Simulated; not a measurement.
Records of electronic-structure calculations.

```
! title: How Rh(110) screens a field
! method: plane-wave DFT, PBE, built-in PAW (and 1 further level or step)
! program: unnamed code
! settings of one run: cutoff 420 eV, 14×18×1 k-mesh, Fermi-Dirac occupations, smearing width 0.1 eV, metal Rh, face 110, 9 layers
! cost: 10 runs, 14 min in all on 4 threads of Arm Neoverse V2, shared host (the runs of this entry)
! notes: The program’s warnings: xc potential rough in thin density. The atoms are held at bulk positions with the tabulated experimental lattice constant.
! work function: 4.62 eV
! image plane, upper face: 1.55 Å
! induced electrons on the upper face over ε₀E: -0.999
! equivalent conductor thickness p/(ε₀AE): 13.9 Å
! inner field over outer field: 6.1e-5
CELL_PARAMETERS angstrom
3.80000 0.00000 0.00000
0.00000 2.68701 0.00000
0.00000 0.00000 28.74802
ATOMIC_POSITIONS crystal
Rh 0.00000 0.00000 0.31307
Rh 0.50000 0.50000 0.35980
Rh 0.00000 0.00000 0.40653
Rh 0.50000 0.50000 0.45327
Rh 0.00000 0.00000 0.50000
Rh 0.50000 0.50000 0.54673
Rh 0.00000 0.00000 0.59347
Rh 0.50000 0.50000 0.64020
Rh 0.00000 0.00000 0.68693
```

[Logs are printed without paths, hosts, clocks, repeated set-up lines and the standing remarks that a program may print on its own settings, such as how far it seeks lower states.]

[Hosts, paths, dates, database ids (printed as entryN), source tags and the programs' standing remarks are cut or masked in the printed files.]

[Maps of the electrostatic potential energy from the program leave out the sawtooth potential of an applied field or a dipole correction, so their vacuum need not be flat; planar profiles and work functions include it.]
